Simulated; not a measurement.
# Ge5H (hydrogen-terminated (111) film, 10 layers): band gap by G0W0 on PBEsol, part 2 of 2

Wanted: the fundamental gap of Ge5H (hydrogen-terminated (111) film, 10 layers) with a many-body correction, and what it costs.

PBEsol, then G0W0 on it, plane waves, PAW. Known limits of the many-body steps: not at the basis limit; coarse mesh for a sheet; no spin-orbit coupling.

So far. Step 3 (The PBEsol band structure): The gap is direct, at Γ.

## 4. The quasiparticle correction

Now the one-shot GW correction: screening in the RPA, then the self-energy of the levels asked for. This step takes PAW set soft_1 files.

This step: G0W0 on PBEsol, plane waves, PAW; PAW set soft_1.

Input file input.yaml:

```yaml
crystal:
  lattice:
    - [4.000810168, 0.0, 0.0]
    - [-2.000405084, 3.4648032412, 0.0]
    - [0.0, 0.0, 57.0]
  atoms:
    - { symbol: Ge, position: [0.3333333333, 0.6666666667, 0.3788484004] }
    - { symbol: Ge, position: [0.0, 0.0, 0.3925667021] }
    - { symbol: Ge, position: [0.0, 0.0, 0.4354536141] }
    - { symbol: Ge, position: [0.6666666667, 0.3333333333, 0.4498048235] }
    - { symbol: Ge, position: [0.6666666667, 0.3333333333, 0.4928244269] }
    - { symbol: Ge, position: [0.3333333333, 0.6666666667, 0.5071755731] }
    - { symbol: Ge, position: [0.3333333333, 0.6666666667, 0.5501951765] }
    - { symbol: Ge, position: [0.0, 0.0, 0.5645463859] }
    - { symbol: Ge, position: [0.0, 0.0, 0.6074332979] }
    - { symbol: Ge, position: [0.6666666667, 0.3333333333, 0.6211515996] }
    - { symbol: H, position: [0.3333333333, 0.6666666667, 0.3516051831] }
    - { symbol: H, position: [0.6666666667, 0.3333333333, 0.6483948169] }
  periodic: [true, true, false]
kpoints:
  mp_grid: { grid: [6, 6, 1] }
hamiltonian:
  xc: pbesol
  pseudopotentials: { kind: paw, paw: { folder: soft_1 }, xc_functional: pbe }
scf:
  occupations: { method: fixed }
  convergence: { dr2_threshold: 1.0e-10 }
gw:
  n_empty_bands: 1165
  ecut_chi: 75.0
  qp_bands: [v4, c4]
  qp_kpoints: band_edges
  screening: { model: contour_deformation }
```

On the command line:

```
$ dft run input.yaml --threads 3 --pin off --max-ram 92160MiB --backend cuda --events-out ev --progress --plain --runs-dir out --devices 1 --max-vram 13GiB
```

Numbers of over 12 decimals in the logs are rounded to 6 here.

Output:

```text
GPUs: using 1 of 1 available (devices: 1).
[...]
GPU FFT provider: cuFFT
GPU libraries: cuBLAS 13.8.2, cuFFT 12.4.0, cuSOLVER 12.3.4
Crystal: 12 atoms, lattice volume = 790.135 Å³
Basis set: ecut = 420 eV, 15563 PW (Γ)
Bands: 86, of which v1, the nominal top of the filled ones, is band 71 counted from 1 (70 counted from 0)
Symmetry: 12 space group operations
[...]
k-points: 7 of 36
[...]
GPU buffer pool allocated for 279936 grid points (all kernels)
[...]
SCF iter  12: F=-42565.639092 eV  HF=-42565.639092 eV  |F-HF|=1.07e-9  |Δ(HF+E_count)|=  7.49e-10  Δρ=9.24e-8  dr2=9.69e-11  ethr=1.00e-12  ⟨swp⟩=17.7  Hψ=4057  notcnv=0
SCF 1 converged in 12 iterations: F = -42565.639092 eV  dr2 = 9.69e-11
[...]
the band table was solved once the SCF had ended and its energy, with any forces and stress, was formed, with the checks that follow a solve (2799 applications of the Hamiltonian). They found nothing against the state; the energy, forces and stress were not computed again (output.eigenvalues in the input reference)
[...]
WARN: eigensolver did not converge (k=3): 2 band(s) unlocked after 6 eigensolves, warm-restarted (20 sweeps on the last) at ethr=2.08e-11 eV (storage-precision floor; scheduled 1.00e-12 eV) (lowest unlocked band 1238, counted from 0; max residual 2.13e-3 eV among the unlocked bands, 2.13e-3 eV over every band; other slots of this pass that fall short are told together in one closing line; warning suppressed until the next SCF loop or pass starts)
G₀W₀ screening: q 1/7
[... further progress lines ...]
SCF converged after 12 iterations
Free energy (F): -42565.639092 eV
[...]
Internal energy: -42565.639092 eV  (E = F + TS)
E sigma→0 (E₀):  -42565.639092 eV
Fermi energy:    -4.278173 eV
[...]
--- Band table (eV; the first three rows and the last of 7) ---
  k-point 0: bands = [... 67 lower, -4.6075, -4.6075, -4.2782, -4.2782, -3.9786, -3.8180, -3.7065, -3.5113, ... 11 higher]
  k-point 1: bands = [... 67 lower, -5.5068, -5.1291, -5.0785, -4.7207, -2.8418, -2.5533, -2.5199, -2.4290, ... 11 higher]
  k-point 2: bands = [... 67 lower, -6.2425, -5.7924, -5.7642, -5.4198, -3.3671, -3.3248, -3.0369, -2.6929, ... 11 higher]
  k-point 6: bands = [... 67 lower, -6.9322, -6.7137, -6.7137, -6.6278, -2.3629, -2.3629, -2.3165, -1.3491, ... 11 higher]
  ° read free of the cell's end (the report's vacuum.weakly_bound_levels)
--- G₀W₀: contour deformation, 8 samples at zero and on the imaginary axis and 2 off it, 36 q-points, 1165 empty bands' worth ---
  eigenvalues of the whole cell's RPA ε∞ on this k-mesh (on a slab, of 1 + 4πα/V) = 1.2791, 16.5619, 16.5619; static W/v taken at q = 0 is 0.186009
  band pass: the eigensolver left bands unlocked in 1 slot; of largest residual, k=3: 1 band unlocked, the lowest band 1239 (counted from 1), max residual 8.38e-5 eV over all its bands; `*` marks the rows of those k-points, and any row can be off: every row's sums read bands of every k-point
  gw.qp_kpoints: band_edges: 5 of 7 stored k-points solved, in 1 pass; an edge of the gap read off the rows below is read off those points alone
    valence top: of the k-points left out ik 4 came nearest to being solved in a further pass, in band 71 (counted from 1, as in the quasiparticle table): it holds the edge there only if its correction is more favourable than any solved in that band by at least 0.963 eV; those differ by 0.092 eV
    conduction bottom: of the k-points left out ik 5 came nearest to being solved in a further pass, in band 72 (counted from 1, as in the quasiparticle table): it holds the edge there only if its correction is more favourable than any solved in that band by at least 1.047 eV; those differ by 0.172 eV
  `?` marks the rows in doubt; gw_qp.tsv's column doubts and the gw_qp event give each row's grounds
    ik  band        ε_KS         Σx   Σc(E_QP)       V_xc       Z   E_QP_lin       E_QP  E_QP is
     0    68     -4.6075   -15.2260     0.8447   -14.1585  0.7047    -4.8377    -4.8304  root
     0    69     -4.6075   -15.2260     0.8447   -14.1585  0.7047    -4.8377    -4.8304  root
     0    70     -4.2782   -15.2938     0.7095   -14.3846  0.7173    -4.4819    -4.4778  root
     0    71     -4.2782   -15.2938     0.7095   -14.3846  0.7173    -4.4819    -4.4778  root
     0    72     -3.9786   -10.2181    -3.4105   -13.9829  0.7214    -3.6084    -3.6243  root
     0    73     -3.8180   -10.1818    -3.4230   -13.9659  0.7151    -3.4364    -3.4569  root
     0    74     -3.7065   -11.8672    -3.3174   -15.6517  0.7171    -3.2048    -3.2393  root
     0    75     -3.5113   -10.5520    -3.4503   -14.3881  0.7054    -3.1185    -3.1255  root
     1    68     -5.5068   -15.0478     1.1811   -13.5955  0.7012    -5.7865    -5.7781  root
     1    69     -5.1291   -14.7714     0.8931   -13.6777  0.7134    -5.3337    -5.3296  root
     1    70     -5.0785   -15.0986     1.0064   -13.8526  0.7001    -5.3267    -5.3181  root
     1    71     -4.7207   -15.1728     0.8494   -14.1080  0.7147    -4.9413    -4.9360  root
     1    72     -2.8418   -10.1430    -3.5539   -14.0551  0.7177    -2.4667    -2.4835  root
     1    73     -2.5533    -8.8786    -3.7525   -12.8915  0.7124    -2.2832    -2.2929  root
     1    74     -2.5199    -8.2537    -3.7052   -12.1435  0.7152    -2.3316    -2.3354  root
     1    75     -2.4290    -8.9161    -3.7512   -12.9518  0.7040    -2.1317    -2.1445  root
     2    68     -6.2425   -15.0241     1.5104   -13.2016  0.6782    -6.5494    -6.5546  root ?
     2    69     -5.7924   -15.0651     1.3326   -13.4629  0.6939    -6.0747    -6.0619  root
     2    70     -5.7642   -14.8421     1.1778   -13.4308  0.7068    -6.0038    -5.9977  root
     2    71     -5.4198   -15.1246     1.1584   -13.7195  0.7088    -5.6737    -5.6665  root
     2    72     -3.3671    -8.5582    -3.4684   -12.2260  0.7231    -3.1636    -3.1677  root
     2    73     -3.3248    -8.9316    -3.4890   -12.6581  0.7217    -3.0807    -3.0873  root
     2    74     -3.0369    -7.7781    -3.6693   -11.6170  0.7136    -2.8635    -2.8673  root
     2    75     -2.6929    -8.2050    -3.6651   -12.0938  0.7724    -2.4566    -2.4692  root
     3    68     -6.5296   -15.0390     1.6430   -13.0701  0.6719    -6.8457    -6.8555  root *
     3    69     -6.0761   -15.0776     1.4671   -13.3301  0.6910    -6.3710    -6.3565  root *
     3    70     -6.0418   -14.9208     1.3384   -13.3306  0.7043    -6.3014    -6.2936  root *
     3    71     -5.7014   -15.1332     1.2901   -13.5846  0.7067    -5.9686    -5.9598  root *
     3    72     -3.5461    -9.8591    -3.3722   -13.5178  0.7217    -3.2476    -3.2596  root *
     3    73     -3.4086    -7.6037    -3.6142   -11.3529  0.7239    -3.2720    -3.2737  root *
     3    74     -3.1995    -7.6813    -3.6240   -11.4614  0.7157    -3.0406    -3.0434  root *
     3    75     -3.0203    -7.2989    -3.6680   -11.1006  0.7234    -2.8854    -2.8866  root *
     6    68     -6.9322   -14.6534     1.7600   -12.5831  0.6810    -7.2573    -7.2425  root
     6    69     -6.7137   -14.7530     1.6411   -12.8325  0.6957    -7.0051    -6.9931  root
     6    70     -6.7137   -14.7530     1.6411   -12.8325  0.6957    -7.0051    -6.9931  root
     6    71     -6.6278   -14.8269     1.6431   -12.8921  0.6942    -6.9346    -6.9194  root
     6    72     -2.3629    -7.7240    -3.8358   -11.7466  0.7210    -2.1723    -2.1762  root
     6    73     -2.3629    -7.7240    -3.8358   -11.7466  0.7210    -2.1723    -2.1762  root
     6    74     -2.3165    -7.7535    -3.8549   -11.8132  0.7205    -2.1069    -2.1116  root
     6    75     -1.3491    -8.0443    -4.1810   -12.5455  0.7016    -1.0178    -1.0288  root
```

Elapsed: 3 min, on 1 × NVIDIA H100 80GB HBM3 (shared by 6 runs) with 3 threads of AMD EPYC 7R13 (Zen 3), shared host; peak memory 5.6 GiB.

This step gave:

- bands summed: 1236
- plane waves in the screening matrix: 1143
- q-points in the mesh: 36
- G0W0 gap on the mesh: 0.8535 eV
- k of the valence top: 0, 0, 0
- k of the conduction bottom: 0, 0, 0
- starting gap on the mesh: 0.2996 eV
- Z at the valence top: 0.7173
- Z at the conduction bottom: 0.7214
- least direct G0W0 gap on the computed points: 0.8535 eV

The gap on the mesh goes from 0.30 eV to 0.85 eV, a correction of +0.55 eV. Between the two edge states, bare exchange in place of the xc potential would open the gap by 4.67 eV, and correlation takes back 4.12 eV.

Limits: finite bands, cutoff and mesh; coarse mesh for a sheet; no spin-orbit coupling. v1 is the top filled band, c1 the lowest empty one. The levels before and after the correction (eV, zero at the valence-band top of each column):

|  | conduction bottom | valence top |
| --- | --- | --- |
| Kohn-Sham | 0.30 | 0.00 |
| G0W0 | 0.85 | 0.00 |

|  | level | occupation | energy (eV) |
| --- | --- | --- | --- |
| Kohn-Sham | Γ v4-v3 | 2 | -0.329 |
| Kohn-Sham | Γ v2-v1 | 2 | 0.000 |
| Kohn-Sham | Γ c1 | 0 | 0.300 |
| Kohn-Sham | Γ c2 | 0 | 0.460 |
| Kohn-Sham | Γ c3 | 0 | 0.572 |
| Kohn-Sham | Γ c4 | 0 | 0.767 |
| G0W0 | Γ v4-v3 | 2 | -0.353 |
| G0W0 | Γ v2-v1 | 2 | 0.000 |
| G0W0 | Γ c1 | 0 | 0.853 |
| G0W0 | Γ c2 | 0 | 1.021 |
| G0W0 | Γ c3 | 0 | 1.238 |
| G0W0 | Γ c4 | 0 | 1.352 |

How the two edges are built up, in eV (the quasiparticle level is the starting level plus Σx plus Σc less Vxc):

| run | edge | start | Σx | Σc | Vxc | Z | QP |
| --- | --- | --- | --- | --- | --- | --- | --- |
| G0W0 | valence top | -4.28 | -15.29 | 0.71 | -14.38 | 0.72 | -4.48 |
| G0W0 | conduction bottom | -3.98 | -10.22 | -3.41 | -13.98 | 0.72 | -3.62 |

## 5. Spin-orbit coupling

The many-body steps leave out spin-orbit coupling, so its effect is taken from a two-component run, with twice the bands.

This step: DFT, PBEsol with spin-orbit coupling, plane waves, PAW; PAW set soft_1.

Edit input.yaml of step 4 so:

```diff
@@ -21,13 +21,17 @@
   mp_grid: { grid: [6, 6, 1] }
+  band_path:
+    path: [[0.0, 0.0, 0.0], [0.5, 0.0, 0.0], [0.3333333333, 0.3333333333, 0.0]]
+    npoints: 1
 hamiltonian:
   xc: pbesol
-  pseudopotentials: { kind: paw, paw: { folder: soft_1 }, xc_functional: pbe }
+  pseudopotentials: { kind: paw_fr, paw: { folder: soft_1 }, xc_functional: pbe }
 scf:
-  occupations: { method: fixed }
-  convergence: { dr2_threshold: 1.0e-10 }
-gw:
-  n_empty_bands: 1165
-  ecut_chi: 75.0
-  qp_bands: [v4, c4]
-  qp_kpoints: band_edges
-  screening: { model: contour_deformation }
+  occupations: { method: fermi_dirac, width: 0.02 }
+  n_extra_bands: 16
+magnetization:
+  noncollinear: true
+  spin_orbit: true
+output:
+  eigenvalues: true
+  forces: true
+  stress: true
```

Output:

```text
[...]
GPUs: using 1 of 1 available (devices: 1).
[...]
non-collinear run that drives no moment, with spin-orbit: no starting moment large enough to seed its density (crystal.atoms[].spin), no starting occupations that ask for one, no magnetisation constraint and no magnetic field, so the semilocal B_xc is pinned to zero
[...]
GPU FFT provider: cuFFT
GPU libraries: cuBLAS 13.8.2, cuFFT 12.4.0, cuSOLVER 12.3.4
Crystal: 12 atoms, lattice volume = 790.135 Å³
Basis set: ecut = 420 eV, 15563 PW (Γ), exchange–correlation on 54×54×768 points (8 copies of the dense FFT grid, shifted against one another)
Bands: 158, of which v1, the nominal top of the filled ones, is band 142 counted from 1 (141 counted from 0)
Symmetry: 12 space group operations + 12 with time reversal
[...]
k-points: 7 of 36
Projection manifold: j_resolved (fully-relativistic pseudo-atomic orbitals)
[...]
GPU buffer pool allocated for 279936 grid points (all kernels)
[...]
SCF iter   1: F=—  HF=-42567.384367 eV  |F-HF|=—  |Δ(HF+E_count)|=         —  Δρ=2.33e-2  dr2=3.54e0  dr2_m=0.00e0 (ungated)  ethr=2.53e-3  |M|=0.00e0 ∫|m|=0.00e0 μB  |m|>n=0.0e0 m-floor=0.0e0 τ_xc=0.0e0  β_m=0.30  ⟨swp⟩=1.3  Hψ=3615  notcnv=0
[...]
spin=Noncollinear: Resta preconditioning applied to the charge; magnetization (m_x, m_y, m_z) channels mix plain (no charge-response kernel on spin).
[...]
Free energy (F): -42566.580572 eV
[...]
Internal energy: -42566.580489 eV  (E = F + TS)
E sigma→0 (E₀):  -42566.580531 eV
Entropy (-TS):   -0.000083 eV (-0.007 meV/atom)
Fermi energy:    -4.078463 eV
[...]
--- Forces (eV/Å), atoms counted from 1 ---
  atom   1  Ge    -0.00000000    -0.00000000     0.00226282
  atom   2  Ge     0.00000000     0.00000000     0.00437528
  atom   3  Ge     0.00000000    -0.00000000    -0.00260973
  atom   4  Ge     0.00000000     0.00000000     0.00061545
  atom   5  Ge     0.00000000    -0.00000000    -0.00000415
  atom   6  Ge     0.00000000     0.00000000     0.00000415
  atom   7  Ge     0.00000000    -0.00000000    -0.00061545
  atom   8  Ge     0.00000000     0.00000000     0.00260973
  atom   9  Ge     0.00000000    -0.00000000    -0.00437528
  atom  10  Ge     0.00000000     0.00000000    -0.00226282
  atom  11  H      0.00000000     0.00000000    -0.00253675
  atom  12  H      0.00000000    -0.00000000     0.00253675
  max |Σ_I F_I| component: 9.40e-18 eV/Å
--- 2D stress c σ (N/m, compression-positive) ---
        0.740790       0.000000       0.000000
        0.000000       0.740790       0.000000
        0.000000       0.000000       0.000000
  P = ½ c Tr σ = 0.7408 N/m
--- Band table (eV; the first three rows and the last of 7) ---
  k-point 0: bands = [... 138 lower, -4.3626, -4.3626, -4.1801, -4.1801, -3.9768, -3.9768, -3.8165, -3.8165, ... 12 higher]
  k-point 1: bands = [... 138 lower, -5.0575, -5.0575, -4.7106, -4.7106, -2.8422, -2.8422, -2.5528, -2.5528, ... 12 higher]
  k-point 2: bands = [... 138 lower, -5.7507, -5.7507, -5.4050, -5.4050, -3.3656, -3.3656, -3.3234, -3.3234, ... 12 higher]
  k-point 6: bands = [... 138 lower, -6.7133, -6.7133, -6.6277, -6.6277, -2.3626, -2.3626, -2.3616, -2.3616, ... 12 higher]
  ° read free of the cell's end (the report's vacuum.weakly_bound_levels)
[key lines of the parts left out:]
SCF converged after 10 iterations
Magnetization: |M| = 0.0000 μB,  M = (+0.0000, +0.0000, +0.0000) μB
```

Wall time 14 s (1 × NVIDIA H100 80GB HBM3 (shared by 6 runs) with 3 threads); peak memory 1.4 GiB.

This step gave:

* gap: 0.2033 eV
* valence top at: Γ
* conduction bottom at: Γ
* least direct gap: 0.2033 eV
* cell height: 57 Å
* thickness between outer atoms: 16.92 Å
* ionisation potential (top face): 4.180 eV
* electron affinity (top face): 3.977 eV

The gap stands −0.10 eV against PBEsol.

With spin-orbit coupling the PBEsol gap goes from 0.300 eV to 0.203 eV, a change of −0.096 eV, read at the same corners and edge points and on the mesh. Added to the G0W0 gap, 0.853 eV, it gives 0.757 eV.

## 6. Outcome

```
PBEsol gap                 : 0.30 eV, direct
G0W0 gap on the mesh       : 0.85 eV, from k = Γ to k = Γ
with the spin-orbit change : 0.76 eV
GW settings                : 6×6×1 mesh, 1165 empty bands, screening to 75 eV, PAW set soft_1 files
known limits               : not at the basis limit; coarse mesh for a sheet
```

What this shows: The correction moves the gap on the mesh from 0.30 eV to 0.85 eV (+0.55 eV): the valence edge shifts by −0.20 eV and the conduction edge by +0.35 eV on the run's own scale; in a sheet such absolute shifts are far from their band limit. Z is 0.72 and 0.72 at the edges, as usual for well-defined quasiparticles. The GW step took 3 min, about 12 times the 15 s of the PBEsol step. Bands and cutoff are finite, so the gap is not at the basis limit. The miss can reach some tenths of an eV and take either sign; the mesh is an error of its own. In a film the band edges may be surface states, so its gap need not approach the bulk's. At these cutoffs the gaps of films stand short of the band limit, often by tenths of an eV, while the trend with thickness is less touched. The mesh in the plane is coarse for a sheet; gap and any exciton binding can still move on denser ones.

[Paths, hosts, dates, memory and timing lines, banners, echoed tables and standing remarks are left out of the program output.]

[Logs are printed without paths, hosts, clocks, repeated set-up lines and the standing remarks that a program may print on its own settings, such as how far it seeks lower states.]

[Runs of the session that timed out or met a known fault of the program may be left out.]

[Cells called generated may have been cut or substituted from an entry of the Crystallography Open Database or the Materials Project.]

[Hosts, paths, dates, database ids (printed as entryN), source tags and the programs' standing remarks are cut or masked in the printed files.]
